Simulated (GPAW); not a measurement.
# Core-hole calculation of the As K edge in zinc-blende (GaAs)₁₋ₓ(InAs)ₓ at x = 0.125

Aim: the As K edge in zinc-blende (GaAs)₁₋ₓ(InAs)ₓ at x = 0.125, one member of a composition series.

Method: X-ray absorption from dipole matrix elements to empty bands, plane-wave PAW PBE, in GPAW 26.7.0.

**1. Set-up**

The cell holds 16 atoms: 7 Ga, 8 As and 1 In. Cell: a = 8.066 Å, b = 8.066 Å, c = 8.066 Å, α = 60.0°, β = 60.0°, γ = 60.0°. 16-atom zinc-blende cell, 1 of 8 Ga sites taken by In at random, lattice constants typed for the ends and interpolated (Vegard).

**2. Relaxation**

Bond lengths around the absorber set the edge shape, so the atoms are relaxed before any spectrum.

Contents of relax.py:

```python
import numpy as np
from ase import Atoms
from ase.parallel import parprint, paropen
from gpaw import GPAW, PW, FermiDirac, Mixer, MixerDif, setup_paths
from ase.optimize import BFGS

atoms = Atoms('GaAsGaAsGaAsInAsGaAsGaAsGaAsGaAs',
    cell=[[0, 5.703625, 5.703625],
     [5.703625, 0, 5.703625],
     [5.703625, 5.703625, 0]],
    scaled_positions=[[0.00257, 0.998424, 0.999672],
     [0.12763, 0.126653, 0.126212],
     [0.999421, 0.002574, 0.499443],
     [0.126754, 0.125886, 0.625399],
     [0.999804, 0.499727, 0.99755],
     [0.1251, 0.624985, 0.12289],
     [0.998729, 0.498904, 0.499454],
     [0.125876, 0.624578, 0.625493],
     [0.496903, 0.001109, 0.001384],
     [0.627005, 0.126919, 0.125915],
     [0.499016, 0.996557, 0.50179],
     [0.627219, 0.122912, 0.624643],
     [0.499907, 0.501672, 0.999674],
     [0.624802, 0.625065, 0.126358],
     [0.498888, 0.501363, 0.501044],
     [0.62745, 0.62301, 0.624797]],
    pbc=True)
atoms.calc = GPAW(legacy_gpaw=True, mode=PW(400, force_complex_dtype=True), xc='PBE', setups={},
    kpts={'size': (3, 3, 3), 'gamma': True}, occupations=FermiDirac(0.08),
    charge=0, mixer=Mixer(0.1, 5, 50), maxiter=150,
    convergence={'density': 0.0001, 'eigenstates': 1e-6}, txt='relax.txt')
steps = []
opt = BFGS(atoms, logfile='-')
opt.attach(lambda: steps.append([atoms.get_potential_energy(), float(np.linalg.norm(atoms.get_forces(), axis=1).max())]))
done = opt.run(fmax=0.05, steps=30)
out = dict(done=bool(done), steps=steps, frac=atoms.get_scaled_positions().tolist())
import json
with paropen('out.json', 'w') as f:
    json.dump(out, f)
```

Started as:

```sh
$ OMP_NUM_THREADS=1 mpirun -n 4 gpaw python relax.py
```

Numbers of over 12 decimals in the logs are rounded to 6 here.

The log of the run:

```text
Input parameters:
  convergence: {density: 0.0001,
                eigenstates: 1e-06}
  kpts: {gamma: True,
         size: (3, 3, 3)}
  maxiter: 150
  mixer: {backend: pulay,
          beta: 0.1,
          method: separate,
          nmaxold: 5,
          weight: 50}
  mode: {ecut: 400.0,
         force_complex_dtype: True,
         name: pw}
  occupations: {fixmagmom: False,
                name: fermi-dirac,
[...]
Forces in eV/Ang:
[...]
14 Ga   -0.01845   -0.00353    0.01358
 15 As   -0.01452    0.01185    0.02346
Step     Time          Energy          fmax
BFGS:    0 02:16:43      -64.745759        1.724281
BFGS:    1 02:17:06      -64.866176        1.219204
BFGS:    2 02:17:35      -65.026043        0.210089
BFGS:    3 02:17:59      -65.031004        0.113781
BFGS:    4 02:18:19      -65.032280        0.091870
BFGS:    5 02:18:42      -65.033627        0.040144
[key lines of the parts left out:]
Converged after 8 iterations.
Dipole moment: (-29.416292, -27.568732, -27.457492) |e|*Ang
Free energy:    -65.033627
Fermi level: 5.17086
```

Elapsed: 2.9 min, on 4 MPI ranks of Arm Neoverse V1, shared host; peak memory 0.33 GiB.

In 5 steps the energy fell by 287 meV (energies extrapolated to zero smearing) and the largest force to 0.040 eV/Å. Atom 16 (As; the text counts from 1, the script from 0) is among those that moved most, by 0.10 Å.

**3. Ground state of the crystal**

A plain self-consistent run shows whether there is a gap, which decides the set-up of the core-hole run.

Contents of scf.py:

```python
import numpy as np
from ase import Atoms
from ase.parallel import parprint, paropen
from gpaw import GPAW, PW, FermiDirac, Mixer, MixerDif, setup_paths
from gpaw.test import gen
setup_paths.insert(0, '.')
gen('As', name='nch1s', xcname='PBE', corehole=(1, 0, 0), write_xml=True)
from gpaw.mpi import world
world.barrier()

atoms = Atoms('GaAsGaAsGaAsInAsGaAsGaAsGaAsGaAs',
    cell=[[0, 5.703625, 5.703625],
     [5.703625, 0, 5.703625],
     [5.703625, 5.703625, 0]],
    scaled_positions=[[0.0012807, 0.9998737, 0.0011036],
     [0.1256081, 0.1255685, 0.1256119],
     [0.9999012, 0.0010603, 0.5005645],
     [0.130594, 0.1108132, 0.630465],
     [0.9991043, 0.5003678, 0.9987482],
     [0.1299169, 0.6295305, 0.1094621],
     [0.0009843, 0.4999914, 0.4984034],
     [0.1295741, 0.6305484, 0.6283983],
     [0.5009156, 0.0009996, 0.0004184],
     [0.6263688, 0.1254436, 0.125302],
     [0.5011738, 0.9986297, 0.4999941],
     [0.6250789, 0.1242298, 0.6254578],
     [0.5002479, 0.5003935, 0.0008872],
     [0.6244616, 0.6258685, 0.125839],
     [0.500081, 0.4988034, 0.5007861],
     [0.6117611, 0.6281904, 0.6303008]],
    pbc=True)
atoms.calc = calc = GPAW(legacy_gpaw=True, mode=PW(400, force_complex_dtype=True), xc='PBE', setups={1: 'nch1s'},
    kpts={'size': (3, 3, 3), 'gamma': True}, occupations=FermiDirac(0.05),
    charge=0, mixer=Mixer(0.1, 5, 50), maxiter=150,
    convergence={'density': 0.0001, 'eigenstates': 1e-6}, txt='scf.txt')
energy = atoms.get_potential_energy() + calc.get_reference_energy()
ef = calc.get_fermi_level()
out = dict(energy=energy, fermi=ef, forces=atoms.get_forces().tolist())
parprint(f'all-electron energy {energy:.4f} eV, Fermi level {ef:.4f} eV')
ev = np.array([[calc.get_eigenvalues(k, s) for k in range(len(calc.get_ibz_k_points()))] for s in range(calc.get_number_of_spins())])
out['homo'], out['lumo'], out['counts'] = ev[ev < ef].max(), ev[ev > ef].min(), sorted(set((ev < ef).sum((0, 2)).tolist()))
out['filled'] = (ev[:, 0] < ef).sum(1).tolist()
import json
with paropen('out.json', 'w') as f:
    json.dump(out, f)
```

Started as:

```sh
$ OMP_NUM_THREADS=1 mpirun -n 4 gpaw python scf.py
```

The log of the run:

```text
Input parameters:
  convergence: {density: 0.0001,
                eigenstates: 1e-06}
  kpts: {gamma: True,
         size: (3, 3, 3)}
  maxiter: 150
  mixer: {backend: pulay,
          beta: 0.1,
          method: separate,
          nmaxold: 5,
          weight: 50}
  mode: {ecut: 400.0,
         force_complex_dtype: True,
         name: pw}
  occupations: {fixmagmom: False,
                name: fermi-dirac,
                width: 0.05}
  setups: {1: nch1s}
  xc: PBE

Initialize ...

[... PAW data sets ...]

Reference energy: -1022191.909974  # eV

Spin-paired calculation

[... convergence settings ...]
Symmetries present (total): 1
  [... symmetry matrices ...]

27 k-points: 3 x 3 x 3 Monkhorst-Pack grid
14 k-points in the irreducible part of the Brillouin zone
       k-points in crystal coordinates                weights
   0:     0.00000000    0.00000000    0.00000000          1/27
   1:     0.00000000    0.00000000    0.33333333          2/27
   2:     0.00000000    0.33333333   -0.33333333          2/27
   3:     0.00000000    0.33333333    0.00000000          2/27
   4:     0.00000000    0.33333333    0.33333333          2/27
   5:     0.33333333   -0.33333333   -0.33333333          2/27
   6:     0.33333333   -0.33333333    0.00000000          2/27
   7:     0.33333333   -0.33333333    0.33333333          2/27
   8:     0.33333333    0.00000000   -0.33333333          2/27
   9:     0.33333333    0.00000000    0.00000000          2/27
          ...
  13:     0.33333333    0.33333333    0.33333333          2/27

Wave functions: Plane wave expansion
  Cutoff energy: 400.000 eV
  Number of coefficients (min, max): 6726, 6748
  Pulay-stress correction: 0.000000 eV/Ang^3 (de/decut=0.000000)
  Using FFTW library
  Wavefunction extrapolation:
    Improved wavefunction reuse through dual PAW basis

Occupation numbers: Fermi-Dirac:
  width: 0.0500  # eV

Eigensolver
   Davidson(niter=2)

Densities:
  Coarse grid: 40*40*40 grid
  Fine grid: 80*80*80 grid
  Total Charge: 0.000000

Density mixing:
  Method: separate
  Backend: pulay
  Linear mixing parameter: 0.1
  old densities: 5
  Width of damping distribution: 1.1
  Damping of long wavelength oscillations: 50

[... Hamiltonian set-up ...]
Number of atoms: 16
Number of atomic orbitals: 69
Number of bands in calculation: 49
Number of valence electrons: 74
Bands to converge: occupied

... initialized

Initializing position-dependent things.

Density initialized from atomic densities
Creating initial wave functions:
  49 bands from LCAO basis set

                                   Ga

                                Ga
                             As
                   Ga
                    As
                         Ga
                Ga    As
             As            As
                     Ga
                  As
         Ga            In
                    As
           As

Atomic positions and initial magnetic moments

Positions:
   0 Ga     5.709199    0.013599    5.710209    ( 0.0000,  0.0000,  0.0000)
   1 As     1.432639    1.432865    1.432617    ( 0.0000,  0.0000,  0.0000)
   2 Ga     2.861080    8.558094    5.709109    ( 0.0000,  0.0000,  0.0000)
   3 As     4.227973    4.340795    1.376896    ( 0.0000,  0.0000,  0.0000)
   4 Ga     8.550395   11.395001    8.552427    ( 0.0000,  0.0000,  0.0000)
   5 As     4.214937    1.365328    4.331603    ( 0.0000,  0.0000,  0.0000)
   6 In     5.694470    2.848320    2.857378    ( 0.0000,  0.0000,  0.0000)
[...]
13 As     4.287458    4.279433    7.131414    ( 0.0000,  0.0000,  0.0000)
  14 Ga     5.701284    5.708571    5.697262    ( 0.0000,  0.0000,  0.0000)
  15 As     7.177962    7.084255    7.072218    ( 0.0000,  0.0000,  0.0000)

Unit cell:
           periodic     x           y           z      points  spacing
  1. axis:    yes    0.000000    5.703625    5.703625    40     0.1646
  2. axis:    yes    5.703625    0.000000    5.703625    40     0.1646
  3. axis:    yes    5.703625    5.703625    0.000000    40     0.1646

  Lengths:   8.066144   8.066144   8.066144
  Angles:   60.000000  60.000000  60.000000

Effective grid spacing dv^(1/3) = 0.1797

iter:   1   -65.887715
iter:   2   -65.562487   -2.27  -0.91
iter:   3   -65.100228   -1.64  -0.97
iter:   4   -65.061385   -3.05  -1.41
iter:   5   -65.060904   -2.56  -1.55
iter:   6   -65.041399c  -3.00  -2.15
iter:   7   -65.032498c  -4.22  -2.14
iter:   8   -65.030367c  -4.10  -2.41
iter:   9   -65.031167c  -4.46  -2.74
iter:  10   -65.030069c  -4.54  -2.73
iter:  11   -65.030047c  -6.17c -3.35
iter:  12   -65.030024c  -6.34c -3.44
iter:  13   -65.030029c  -6.68c -3.68
iter:  14   -65.030027c  -6.87c -3.73
iter:  15   -65.030029c  -7.70c -3.82
iter:  16   -65.030032c  -7.59c -3.97
iter:  17   -65.030032c  -7.84c -4.11c

Converged after 17 iterations.

Dipole moment: (-29.416905, -27.565976, -27.454728) |e|*Ang

Energy contributions relative to reference atoms: (reference = -1022191.909974)

Kinetic:       +212.600331
Potential:     -188.665839
External:        +0.000000
XC:             -89.422554
Entropy (-ST):   -0.001763
Local:           +0.458910
SIC:             +0.000000
--------------------------
Free energy:    -65.030914
Extrapolated:   -65.030032

Showing only first 2 kpts
 Kpt  Band  Eigenvalues  Occupancy
  0    35      4.94581    1.96478
  0    36      4.94774    1.96342
  0    37      5.29102    0.10604
  0    38      5.86809    0.00000

  1    35      4.59433    1.99997
  1    36      4.59568    1.99997
  1    37      6.09179    0.00000
  1    38      6.48017    0.00000

Fermi level: 5.14689

Gap: 0.343 eV
Transition (v -> c):
  (s=0, k=0, n=36, [0.00, 0.00, 0.00]) -> (s=0, k=0, n=37, [0.00, 0.00, 0.00])
No difference between direct/indirect transitions

Forces in eV/Ang:
  0 Ga    0.01406   -0.01546   -0.00366
  1 As   -0.00853    0.01090    0.01120
  2 Ga   -0.00436   -0.02875    0.00184
  3 As    0.01546   -0.02113    0.01919
  4 Ga    0.00202    0.01433   -0.01751
  5 As    0.03019    0.02600   -0.01182
  6 In    0.00461    0.00234   -0.00830
[...]
13 As   -0.00151   -0.00523    0.00390
 14 Ga   -0.01391   -0.00387    0.01353
 15 As   -0.01508    0.01271    0.02520
Scalar-relativistic atomic PBE calculation for As (Arsenic, Z=33)
Core hole in 1s state (1s occupation: 2.0)
600 radial gridpoints.
|------------------------------------------------|
|------------------------------------------------|
[... the atom generator's iteration count ...]

Energy contributions:
-------------------------
Kinetic:    +2302.762658
XC:           -83.595879
Potential:  -4479.359419
-------------------------
Total:      -2260.192640

state      eigenvalue         ekin         rmax
-----------------------------------------------
1s^2.0 :  -430.411635   551.249601        0.030
2s^2.0 :   -54.613586   106.674080        0.170
2p^6.0 :   -47.910665   103.785672        0.136
3s^2.0 :    -6.990179    24.693859        0.522
3p^6.0 :    -4.913004    22.195959        0.521
3d^10.0:    -1.493755    17.032069        0.477
4s^2.0 :    -0.532368     3.019714        1.617
4p^3.0 :    -0.190938     1.759224        1.985
-----------------------------------------------
(units: Bohr and Hartree)

Generating PAW setup
Kinetic energy of the core from tauc = 2318.288972328952
Cutoffs:
rc(s)=2.000
rc(p)=2.000
rc(d)=2.000
rc(vbar)=1.800
rc(comp)=2.000
rc(nct)=2.000

Kinetic energy of the core states: 2291.445558
Charge: 0.0
Core electrons: 28.0
Valence electrons: 5.0
Pseudo-core charge: 1.207321
Shape function alpha=2.500
Pseudo-electron charge 6.663542
state    eigenvalue         norm
--------------------------------
4s(2) :    -0.532368     1.194216
*s    :     0.467632
4p(3) :    -0.190938     1.022597
*p    :     0.809062
*d    :     0.000000
--------------------------------

Diagonalizing with gridspacing h=0.050

state   all-electron     PAW
-------------------------------
4s:      -0.532368    -0.532674
4p:      -0.190938    -0.191179
*d:                    0.035724
*f:                    0.070513
-------------------------------
all-electron energy -1022256.9400 eV, Fermi level 5.1469 eV
```

It took 54 s on 4 MPI ranks; peak memory 0.33 GiB.

The mesh shows a gap of only 0.34 eV, so the system is treated as a metal and the core electron is put at the Fermi level (neutral cell).

**4. Cell without a hole, the energy reference**

The photon energy needs a difference of total energies, so the cell and mesh of the coming hole run are first run without a hole.

Changes to scf.py since step 3:

```diff
@@ -32,3 +32,3 @@
 atoms.calc = calc = GPAW(legacy_gpaw=True, mode=PW(400, force_complex_dtype=True), xc='PBE', setups={1: 'nch1s'},
-    kpts={'size': (3, 3, 3), 'gamma': True}, occupations=FermiDirac(0.05),
+    kpts={'size': (3, 3, 3), 'gamma': True}, occupations=FermiDirac(0.1),
     charge=0, mixer=Mixer(0.1, 5, 50), maxiter=150,
```

The log of the run:

```text
Input parameters:
  convergence: {density: 0.0001,
                eigenstates: 1e-06}
  kpts: {gamma: True,
         size: (3, 3, 3)}
  maxiter: 150
  mixer: {backend: pulay,
          beta: 0.1,
          method: separate,
          nmaxold: 5,
          weight: 50}
  mode: {ecut: 400.0,
         force_complex_dtype: True,
         name: pw}
  occupations: {fixmagmom: False,
                name: fermi-dirac,
[...]
4s(2) :    -0.532368     1.194216
*s    :     0.467632
4p(3) :    -0.190938     1.022597
*p    :     0.809062
*d    :     0.000000
--------------------------------

Diagonalizing with gridspacing h=0.050

state   all-electron     PAW
-------------------------------
4s:      -0.532368    -0.532674
4p:      -0.190938    -0.191179
*d:                    0.035724
*f:                    0.070513
-------------------------------
all-electron energy -1022256.9384 eV, Fermi level 5.1936 eV
[key lines of the parts left out:]
Converged after 17 iterations.
Dipole moment: (-29.417887, -27.571166, -27.459973) |e|*Ang
Free energy:    -65.035045
Fermi level: 5.19359
```

Run time: 54 s. Hardware: 4 MPI ranks; peak memory 0.33 GiB; 3.6 min of CPU time.

Reference energy: -1022256.938 eV with the cores included.

(Part 1 of 3 ends here.)

[Banner, clock and machine lines of the logs are left out without a mark of their own.]

[Logs are printed without paths, hosts, clocks, repeated set-up lines and the standing remarks that a program may print on its own settings, such as how far it seeks lower states.]

[Hosts, paths, dates, database ids (printed as entryN), source tags and the programs' standing remarks are cut or masked in the printed files.]

[Lists of maxima count a maximum above −3 eV only where it reaches 4 % of the highest in the window and stands out from its surroundings by 2 % of it (1.5 % where it reaches 55 %); shoulders and weaker maxima are passed over, and of the rest the first, up to two pre-edge ones and the few strongest are named.]
